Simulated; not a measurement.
## alpha-In2S3 ferroelectric layer monolayer: dipole of the cell against applied field, fitted and tested on a withheld row

System: alpha-In2S3 ferroelectric layer monolayer, 3 S and 2 In in the cell. Cell as run: a = 3.823, b = 3.823, c = 24.306 Å, angles 90.0, 90.0, 120.0°, 5 atoms. From the study “Alpha-In2S3 ferroelectric layer monolayer in a perpendicular field”.

Method: plane-wave DFT, LDA, built-in PAW (set soft_1); response to a field along the normal, atoms held; PAW set soft_1. The program's warnings: xc potential rough in thin density. Semilocal functionals give gaps that are too small, and excitons are not included. The field series itself is without spin-orbit coupling.

The table, with one value held back:

```
applied field (V/Å)  dipole of the cell (e·Å)
               -0.2                   -0.2152
               -0.1                   -0.1608
                  0                   -0.1064
                0.1                   -0.0519
                0.2                         ?
               0.35                    0.0845
```

Fit the rows given and predict the dipole of the cell at applied field = 0.2 V/Å.

**Law.** In a weak field the induced dipole is proportional to the field, so the points should lie on a straight line whose intercept is the permanent dipole. In symbols, p = c0 + c1 F, with dipole of the cell in e·Å.

**Fit.** Least squares on 5 rows: the means are 0.03 for F and -0.08996 for the value; the sums about the means are Sxx = 0.178 and Sxy = 0.096999. So c1 = Sxy/Sxx = 0.544938 and c0 = -0.08996 − c1 × 0.03 = -0.106308.

| applied field (V/Å) | computed | fit | computed − fit |
| --- | --- | --- | --- |
| -0.2 | -0.2152 | -0.21530 | 0.00010 |
| -0.1 | -0.1608 | -0.16080 | 0.00000 |
| 0 | -0.1064 | -0.10631 | -0.00009 |
| 0.1 | -0.0519 | -0.05181 | -0.00009 |
| 0.35 | 0.0845 | 0.08442 | 0.00008 |

The slope, 0.545 e Å²/V, is the response of the cell; times 14.40 eV Å it is a polarisability volume α of 7.85 Å³. Over the cell's area of 12.66 Å², 4πα/A = 7.79 Å, which in a slab model is d (1 − 1/ε).

**Prediction.** At applied field = 0.2 V/Å the law predicts 0.00268 e·Å. The computed value is 0.0026 e·Å, 0.00008 below the prediction. The row lies between fitted rows, so this is an interpolation. The miss is about equal to the rms residual of the fit, 0.00008.

Measured cost of this study's runs, whether or not they are used above (LDA, In2S3, 5 atoms, k-mesh 12×12×1, cutoff 420 eV), all on 4 threads of Arm Neoverse V1, shared host:

| run | runs | wall time |
| --- | --- | --- |
| SCF, bands and DOS | 2 | 21 to 22 s each |
| SCF and bands | 4 | 11 to 12 s each |

[Logs are printed without paths, hosts, clocks, repeated set-up lines and the standing remarks that a program may print on its own settings, such as how far it seeks lower states.]

[Hosts, paths, dates, database ids (printed as entryN), source tags and the programs' standing remarks are cut or masked in the printed files.]

[Maps of the electrostatic potential energy from the program leave out the sawtooth potential of an applied field or a dipole correction, so their vacuum need not be flat; planar profiles and work functions include it.]
